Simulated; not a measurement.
# 2H-TiI2 bilayer (2H stacking) in a perpendicular field, part 3 of 3

Aim: how the 2H-TiI2 bilayer (2H stacking) screens a field along its normal, and what the field does to its bands. A positive field points along +c.

Plane-wave DFT, PBE-D3(BJ), built-in PAW (the session's first sound run).

So far, gap along the path (eV): step 3 (atoms held, field 0, start network) 0.536; step 5 (field -0.03 V/Å) 0.532; step 6 (field 0.15 V/Å) 0.468; step 7 (field 0.25 V/Å) 0.390; step 8 (field -0.25 V/Å) 0.390.

## (10) With spin-orbit coupling

This step: plane-wave DFT, PBE, fully relativistic PAW with spin-orbit coupling.

Heavy atoms split their bands by spin-orbit coupling, so this run uses fully relativistic files and two-component states.

input.yaml

```yaml
crystal:
  lattice:
    - [3.6960555226, 0.0, 0.0]
    - [-1.8480277613, 3.2008779764, 0.0]
    - [0.0, 0.0, 28.6638965507]
  atoms:
    - { symbol: I, position: [0.3333333333, 0.6666666667, 0.3139838292] }
    - { symbol: Ti, position: [0.0, 0.0, 0.377130825] }
    - { symbol: I, position: [0.3333333333, 0.6666666667, 0.4401539547] }
    - { symbol: I, position: [0.0, 0.0, 0.5598460453] }
    - { symbol: Ti, position: [0.3333333333, 0.6666666667, 0.622869175] }
    - { symbol: I, position: [0.0, 0.0, 0.6860161708] }
kpoints:
  mp_grid: { grid: [12, 12, 1] }
  band_path: { path: [[0, 0, 0], [0.12, 0, 0]], npoints: 24 }
hamiltonian:
  xc: pbe
  pseudopotentials: { kind: paw_fr }
magnetization:
  noncollinear: true
  spin_orbit: true
scf:
  occupations: { method: fermi_dirac, width: 0.02585 }
  convergence: { dr2_threshold: 1.0e-09 }
efield:
  axis: 3
  dipole_correction: true
  ramp_position: 0.97
  ramp_width: 0.06
  amplitude: 0
output:
  write_potential: true
  write_density: true
  volumetric_format: npy
```

Command:

```console
$ dft run input.yaml --threads 4 --pin off --max-ram 6144MiB --backend cpu --events-out ev --progress --plain --runs-dir out
```

Numbers of over 12 decimals in the logs are rounded to 6 here.

The log of the run:

```text
[...]
non-collinear run that drives no moment, with spin-orbit: no starting moment large enough to seed its density (crystal.atoms[].spin), no starting occupations that ask for one, no magnetisation constraint and no magnetic field, so the semilocal B_xc is pinned to zero
Crystal: 6 atoms, lattice volume = 339.112 Å³
Basis set: ecut = 420 eV, 6635 PW (Γ)
Bands: 112, of which v1, the nominal top of the filled ones, is band 92 counted from 1 (91 counted from 0)
Symmetry: 6 space group operations + 6 with time reversal
k-points: 19 of 144 (time reversal used)
Projection manifold: j_resolved (fully-relativistic pseudo-atomic orbitals)
[...]
SCF iter   1: F=—  HF=-35068.329607 eV  |F-HF|=—  |Δ(HF+E_count)|=         —  Δρ=2.26e-2  dr2=8.14e0  dr2_m=0.00e0 (ungated)  ethr=3.10e-3  |M|=0.00e0 ∫|m|=0.00e0 μB  |m|>n=0.0e0 m-floor=0.0e0 τ_xc=0.0e0  β_m=0.30  p=0.000 e·Å  D=1.43e-13 V/Å  ΔV_dip=-0.00 eV  dr2_dipole=3.98e-9  V_vac-E_F(+/−)=5.18/5.18 eV  ⟨swp⟩=12.1  Hψ=11608  notcnv=0
[...]
spin=Noncollinear: Resta preconditioning applied to the charge; magnetization (m_x, m_y, m_z) channels mix plain (no charge-response kernel on spin).
SCF iter   2: F=—  HF=-35067.391279 eV  |F-HF|=—  |Δ(HF+E_count)|=   9.38e-1  Δρ=1.40e-2  dr2=8.66e-1  dr2_m=0.00e0 (ungated)  ethr=3.10e-3  |M|=0.00e0 ∫|m|=0.00e0 μB  |m|>n=0.0e0 m-floor=0.0e0 τ_xc=0.0e0  β_m=0.31  p=0.000 e·Å  D=1.88e-5 V/Å  ΔV_dip=-0.00 eV  dr2_dipole=1.44e-10  V_vac-E_F(+/−)=3.91/3.91 eV  ⟨swp⟩=3.2  Hψ=3315  notcnv=0  defer=110
[...]
SCF iter  14: F=-35067.183889 eV  HF=-35067.183889 eV  |F-HF|=5.82e-11  |Δ(HF+E_count)|=  1.46e-11  Δρ=1.00e-7  dr2=4.73e-11  dr2_m=0.00e0 (ungated)  ethr=1.09e-12  |M|=0.00e0 ∫|m|=0.00e0 μB  |m|>n=0.0e0 m-floor=0.0e0 τ_xc=0.0e0  p=0.000 e·Å  D=2.67e-7 V/Å  ΔV_dip=-0.00 eV  dr2_dipole=4.15e-15  V_vac-E_F(+/−)=3.30/3.30 eV  ⟨swp⟩=2.3  Hψ=3968  notcnv=0
SCF 1 converged in 14 iterations: F = -35067.183889 eV  dr2 = 4.73e-11
[...]
SCF converged after 14 iterations
Magnetization: |M| = 0.0000 μB,  M = (+0.0000, +0.0000, +0.0000) μB
Absolute magnetization: 0.0000 μB (∫|m|)
  site 0: m = (+0.0000, +0.0000, +0.0000) μB, |m| = 0.0000 μB  (R = 1.15 Å)
  site 1: m = (+0.0000, +0.0000, +0.0000) μB, |m| = 0.0000 μB  (R = 1.15 Å)
  site 2: m = (+0.0000, +0.0000, +0.0000) μB, |m| = 0.0000 μB  (R = 1.15 Å)
  site 3: m = (+0.0000, +0.0000, +0.0000) μB, |m| = 0.0000 μB  (R = 1.15 Å)
  site 4: m = (+0.0000, +0.0000, +0.0000) μB, |m| = 0.0000 μB  (R = 1.15 Å)
  site 5: m = (+0.0000, +0.0000, +0.0000) μB, |m| = 0.0000 μB  (R = 1.15 Å)
Free energy (F): -35067.183889 eV
[...]
Internal energy: -35067.183887 eV  (E = F + TS)
E sigma→0 (E₀):  -35067.183888 eV
Entropy (-TS):   -0.000001 eV (-0.000 meV/atom)
Fermi energy:    3.816333 eV
Dipole field:    D = 0.000000 V/Å  (p = 0.000001 e·Å, saw-weighted, corrected)
Work function:   Φ+ = 3.3007 eV   Φ− = 3.3007 eV
[...]
--- Band table (eV; the first three rows and the last of 19) ---
  k-point 0: bands = [... 88 lower, 3.1510, 3.1510, 3.3691, 3.3691, 4.4257, 4.4257, 4.4370, 4.4370, ... 16 higher]
  k-point 1: bands = [... 88 lower, 3.1580, 3.1580, 3.3262, 3.3262, 4.4115, 4.4115, 4.4146, 4.4146, ... 16 higher]
  k-point 2: bands = [... 88 lower, 3.1228, 3.1228, 3.1737, 3.1737, 4.2561, 4.2561, 4.3559, 4.3559, ... 16 higher]
  k-point 18: bands = [... 88 lower, 3.4631, 3.4631, 3.5753, 3.5753, 4.2827, 4.2827, 4.3048, 4.3048, ... 16 higher]
```

Elapsed: 1.7 min, on 4 threads of Intel Xeon Platinum 8488C (Sapphire Rapids), shared host; peak memory 3.5 GiB.

This step gave:

* dipole along the normal: 6.26e-7 e·Å
* gap along the path: 0.9726 eV
* smallest direct gap along the path: 1.057 eV
* gap, the smaller of path and mesh: 0.5155 eV

Electronic bands along the path, in eV, zero at the Fermi level of the run, which the smearing sets inside the gap:

```csv
point,band 89,band 90,band 91,band 92,band 93,band 94,band 95,band 96
Γ,-0.67,-0.67,-0.45,-0.45,0.61,0.61,0.62,0.62
halfway,-0.66,-0.66,-0.47,-0.47,0.61,0.61,0.62,0.62
end,-0.66,-0.66,-0.54,-0.54,0.53,0.53,0.56,0.56
```

The gap is 0.52 eV. The band edges sampled here don't span that gap, so no ionisation energy or affinity is read off.

## (11) With spin-orbit coupling, field 0.2 V/Å

The same in a field along the normal.

Changes to input.yaml since step 10:

```diff
@@ -27,5 +27,5 @@
   dipole_correction: true
-  ramp_position: 0.97
-  ramp_width: 0.06
-  amplitude: 0
+  ramp_position: 0.9683
+  ramp_width: 0.0635
+  amplitude: 0.2
 output:
```

The log of the run:

```text
[...]
Crystal: 6 atoms, lattice volume = 339.112 Å³
Basis set: ecut = 420 eV, 6635 PW (Γ)
Bands: 112, of which v1, the nominal top of the filled ones, is band 92 counted from 1 (91 counted from 0)
Symmetry: 6 space group operations + 6 with time reversal
k-points: 19 of 144 (time reversal used)
[...]
k-point 0: bands = [... 88 lower, 3.1085, 3.1085, 3.4068, 3.4068, 4.3320, 4.3320, 4.3847, 4.3847, ... 16 higher]
  k-point 1: bands = [... 88 lower, 3.1077, 3.1094, 3.3696, 3.3720, 4.3057, 4.3126, 4.3419, 4.3796, ... 16 higher]
  k-point 2: bands = [... 88 lower, 3.0420, 3.0441, 3.2477, 3.2496, 4.1921, 4.1991, 4.3452, 4.3493, ... 16 higher]
  k-point 18: bands = [... 88 lower, 3.3709, 3.4490, 3.5848, 3.6623, 4.1809, 4.2031, 4.3801, 4.4020, ... 16 higher]
[key lines of the parts left out:]
SCF converged after 14 iterations
Magnetization: |M| = 0.0000 μB,  M = (+0.0000, +0.0000, +0.0000) μB
Free energy (F): -35067.199589 eV
Fermi energy:    3.830553 eV
Dipole field:    D = 0.083827 V/Å  (p = 0.157095 e·Å, saw-weighted, corrected)
```

It took 1.9 min on 4 threads; peak memory 3.5 GiB; 7.5 min of CPU time.

This step gave:

- dipole along the normal: 0.1571 e·Å
- gap along the path: 0.8501 eV
- smallest direct gap along the path: 0.9253 eV
- gap, the smaller of path and mesh: 0.3812 eV

The dipole is 0.157 e·Å, and the gap 0.381 eV.

## (12) The same run with other settings: hamiltonian.dispersion = "d3bjatm"

This step: plane-wave DFT, PBE-D3(BJ), built-in PAW, but for the change named below.

A run with a changed input: it repeats the earlier run at 0.03 V/Å with hamiltonian.dispersion from d3bj to d3bjatm.

input.yaml, the sections that differ from step 11:

```yaml
kpoints:
  mp_grid: { grid: [12, 12, 1] }
  band_path:
    path: [[0, 0, 0], [0.5, 0, 0], [0.33333333, 0.33333333, 0], [0, 0, 0]]
    npoints: 16
hamiltonian:
  xc: pbe
  dispersion: d3bjatm
scf:
  occupations: { method: fermi_dirac, width: 0.02585 }
  convergence: { dr2_threshold: 1.0e-10 }
efield:
  axis: 3
  dipole_correction: true
  ramp_position: 0.97
  ramp_width: 0.06
  amplitude: 0.03
# crystal, output: as in step 11
# magnetization: removed
```

The log of the run:

```text
[...]
Crystal: 6 atoms, lattice volume = 339.112 Å³
Basis set: ecut = 420 eV, 6635 PW (Γ)
Bands: 56, of which v1, the nominal top of the filled ones, is band 46 counted from 1 (45 counted from 0)
Symmetry: 6 space group operations
k-points: 19 of 144 (time reversal used)
[...]
SCF iter   1: F=—  HF=-35058.228861 eV  |F-HF|=—  |Δ(HF+E_count)|=         —  Δρ=2.25e-2  dr2=7.96e0  ethr=3.10e-3  p=0.026 e·Å  D=1.38e-2 V/Å  ΔV_dip=-0.40 eV  dr2_dipole=6.83e-5  V_vac-E_F(+/−)=5.37/4.98 eV  ⟨swp⟩=13.6  Hψ=5249  notcnv=0
[...]
SCF iter  14: F=-35057.102182 eV  HF=-35057.102182 eV  |F-HF|=2.18e-11  |Δ(HF+E_count)|=  6.55e-10  Δρ=1.21e-7  dr2=7.05e-11  ethr=1.00e-12  p=0.023 e·Å  D=1.25e-2 V/Å  ΔV_dip=-0.36 eV  dr2_dipole=2.00e-13  V_vac-E_F(+/−)=3.53/3.10 eV  ⟨swp⟩=13.8  Hψ=3666  notcnv=0
SCF 1 converged in 14 iterations: F = -35057.102182 eV  dr2 = 7.05e-11
[...]
SCF converged after 14 iterations
Free energy (F): -35057.102182 eV
[...]
Internal energy: -35057.102181 eV  (E = F + TS)
E sigma→0 (E₀):  -35057.102182 eV
Entropy (-TS):   -0.000001 eV (-0.000 meV/atom)
Fermi energy:    3.797013 eV
Dipole field:    D = 0.012537 V/Å  (p = 0.023495 e·Å, saw-weighted, corrected)
Work function:   not extracted (applied field tilts the vacuum); planar V_es + V_field profile in the machine report
[...]
--- Band table (eV; the first three rows and the last of 19) ---
  k-point 0: bands = [... 42 lower, 1.4313, 1.4313, 3.1344, 3.3536, 4.5112, 4.5112, 4.5407, 4.5407, ... 6 higher]
  k-point 1: bands = [... 42 lower, 1.2443, 1.3094, 3.1420, 3.3120, 4.4538, 4.4659, 4.4876, 4.5206, ... 6 higher]
  k-point 2: bands = [... 42 lower, 0.9495, 1.0158, 3.1051, 3.1639, 4.2564, 4.3784, 4.4473, 4.4496, ... 6 higher]
  k-point 18: bands = [... 42 lower, 0.2332, 0.2640, 3.4670, 3.5469, 4.2660, 4.2964, 4.5361, 4.8365, ... 6 higher]
```

It took 18 s on 4 threads; peak memory 0.99 GiB.

Numbers from this step:

```
dipole along the normal            : 0.02350 e·Å
gap along the path                 : 0.5322 eV
smallest direct gap along the path : 0.7191 eV
gap, the smaller of path and mesh  : 0.5322 eV
```

Electronic bands along the path, in eV, zero at the Fermi level of the run, which the smearing sets inside the gap:

```csv
point,band 43,band 44,band 45,band 46,band 47,band 48,band 49,band 50
Γ,-2.37,-2.37,-0.66,-0.44,0.71,0.71,0.74,0.74
halfway,-3.09,-3.03,-0.88,-0.82,0.44,0.61,0.64,0.70
M,-3.36,-3.24,-1.23,-1.12,0.82,0.86,0.89,0.98
halfway,-3.61,-3.52,-0.74,-0.64,0.70,0.73,0.94,1.04
K,-3.56,-3.53,-0.33,-0.25,0.47,0.50,0.74,1.04
halfway,-3.44,-3.31,-0.79,-0.74,0.28,0.50,0.71,0.76
Γ,-2.37,-2.37,-0.66,-0.44,0.71,0.71,0.74,0.74
```

```csv
quantity,this run,earlier run,difference
dipole along the normal (e·Å),0.02350,0.02350,0
gap along the path (eV),0.5322,0.5322,0
smallest direct gap along the path (eV),0.7191,0.7191,0
```

Nothing in the table moves by 0.01 in its unit (for the dipole 0.5 % and 5e-5 e·Å).

## (13) The same run with other settings: basis.ecutwfc = "36.7 Ry" and hamiltonian.xc = "lda"

Another changed input: it repeats the earlier run at 0.03 V/Å with basis.ecutwfc to 36.7 Ry and hamiltonian.xc from pbe to lda.

Changes to input.yaml since step 12:

```diff
@@ -18,4 +18,4 @@
 hamiltonian:
-  xc: pbe
-  dispersion: d3bjatm
+  xc: lda
+  dispersion: d3bj
 scf:
@@ -33 +33,3 @@
   volumetric_format: npy
+basis:
+  ecutwfc: "36.7 Ry"
```

The log of the run:

```text
Warning: the engine holds no damping parameters fitted to this dispersion correction and functional, so the run takes those fitted to pbe (hamiltonian.dispersion, under Limitations)
[...]
Crystal: 6 atoms, lattice volume = 339.112 Å³
Basis set: ecut = 499.328938 eV, 8625 PW (Γ)
Bands: 56, of which v1, the nominal top of the filled ones, is band 46 counted from 1 (45 counted from 0)
Symmetry: 6 space group operations
k-points: 19 of 144 (time reversal used)
[...]
SCF iter   1: F=—  HF=-34332.006317 eV  |F-HF|=—  |Δ(HF+E_count)|=         —  Δρ=2.24e-2  dr2=8.35e0  ethr=3.10e-3  p=0.026 e·Å  D=1.38e-2 V/Å  ΔV_dip=-0.39 eV  dr2_dipole=8.09e-5  V_vac-E_F(+/−)=5.70/5.31 eV  ⟨swp⟩=13.8  Hψ=5631  notcnv=0
[...]
SCF iter  16: F=-34330.736942 eV  HF=-34330.736942 eV  |F-HF|=3.64e-11  |Δ(HF+E_count)|=  5.82e-11  Δρ=8.15e-8  dr2=4.46e-11  ethr=1.00e-12  p=0.024 e·Å  D=1.26e-2 V/Å  ΔV_dip=-0.36 eV  dr2_dipole=2.08e-13  V_vac-E_F(+/−)=3.80/3.37 eV  ⟨swp⟩=1.1  Hψ=2167  notcnv=0
SCF 1 converged in 16 iterations: F = -34330.736942 eV  dr2 = 4.46e-11
[...]
SCF converged after 16 iterations
Free energy (F): -34330.736942 eV
[...]
Internal energy: -34330.736940 eV  (E = F + TS)
E sigma→0 (E₀):  -34330.736941 eV
Entropy (-TS):   -0.000002 eV (-0.000 meV/atom)
Fermi energy:    3.502733 eV
Dipole field:    D = 0.012565 V/Å  (p = 0.023548 e·Å, saw-weighted, corrected)
Work function:   not extracted (applied field tilts the vacuum); planar V_es + V_field profile in the machine report
[...]
--- Band table (eV; the first three rows and the last of 19) ---
  k-point 0: bands = [... 42 lower, 1.1544, 1.1544, 2.8615, 3.0845, 4.1884, 4.1884, 4.2188, 4.2188, ... 6 higher]
  k-point 1: bands = [... 42 lower, 0.9674, 1.0322, 2.8692, 3.0409, 4.1236, 4.1534, 4.1744, 4.2300, ... 6 higher]
  k-point 2: bands = [... 42 lower, 0.6727, 0.7388, 2.8323, 2.8896, 3.9544, 4.0658, 4.1064, 4.1595, ... 6 higher]
  k-point 18: bands = [... 42 lower, -0.0321, -0.0023, 3.1810, 3.2621, 3.9958, 4.0251, 4.1868, 4.4990, ... 6 higher]
```

Wall time 22 s (4 threads); peak memory 1.2 GiB; 84 s of CPU time.

Numbers from this step:

```yaml
dipole_along_the_normal: 0.02355 e·Å
gap_along_the_path: 0.5130 eV
smallest_direct_gap_along_the_path: 0.7338 eV
gap_the_smaller_of_path_and_mesh: 0.5130 eV
```

Electronic bands along the path, in eV, zero at the Fermi level of the run, which the smearing sets inside the gap:

```csv
point,band 43,band 44,band 45,band 46,band 47,band 48,band 49,band 50
Γ,-2.35,-2.35,-0.64,-0.42,0.69,0.69,0.72,0.72
halfway,-3.06,-2.99,-0.86,-0.80,0.43,0.61,0.64,0.70
M,-3.32,-3.20,-1.20,-1.09,0.82,0.85,0.90,0.99
halfway,-3.58,-3.49,-0.73,-0.62,0.71,0.74,0.90,1.04
K,-3.53,-3.51,-0.32,-0.24,0.49,0.52,0.68,1.00
halfway,-3.41,-3.27,-0.77,-0.73,0.27,0.49,0.65,0.77
Γ,-2.35,-2.35,-0.64,-0.42,0.69,0.69,0.72,0.72
```

```csv
quantity,this run,earlier run,difference
dipole along the normal (e·Å),0.02355,0.02350,5.3e-5
gap along the path (eV),0.5130,0.5322,-0.019
smallest direct gap along the path (eV),0.7338,0.7191,0.015
```

What moves beyond 0.01 in its unit (for the dipole 0.5 % and 5e-5 e·Å): gap along the path (-0.0192 eV) and smallest direct gap along the path (+0.0147 eV).

## (14) Results

| Quantity | Value |
| --- | --- |
| gap without field | 0.536 eV |
| ionisation energy, upper face | 3.58 eV |
| electron affinity, upper face | 3.04 eV |
| equivalent conductor thickness, atoms held | 12.0 Å |

What this shows: The induced dipole equals that of a perfect conductor 11.98 Å thick, while the outer atoms lie 10.66 Å apart; an out-of-plane ε follows only once a thickness t is chosen, by 1 − 1/ε = 11.98 Å / t. The gap goes from 0.54 eV to 0.39 eV at -0.25 V/Å. With the field reversed the gap is 0.39 eV at 0.25 V/Å. Semilocal functionals give gaps that are too small, and excitons are not included. The field series itself is without spin-orbit coupling.

[Logs are printed without paths, hosts, clocks, repeated set-up lines and the standing remarks that a program may print on its own settings, such as how far it seeks lower states.]

[Hosts, paths, dates, database ids (printed as entryN), source tags and the programs' standing remarks are cut or masked in the printed files.]

[Maps of the electrostatic potential energy from the program leave out the sawtooth potential of an applied field or a dipole correction, so their vacuum need not be flat; planar profiles and work functions include it.]
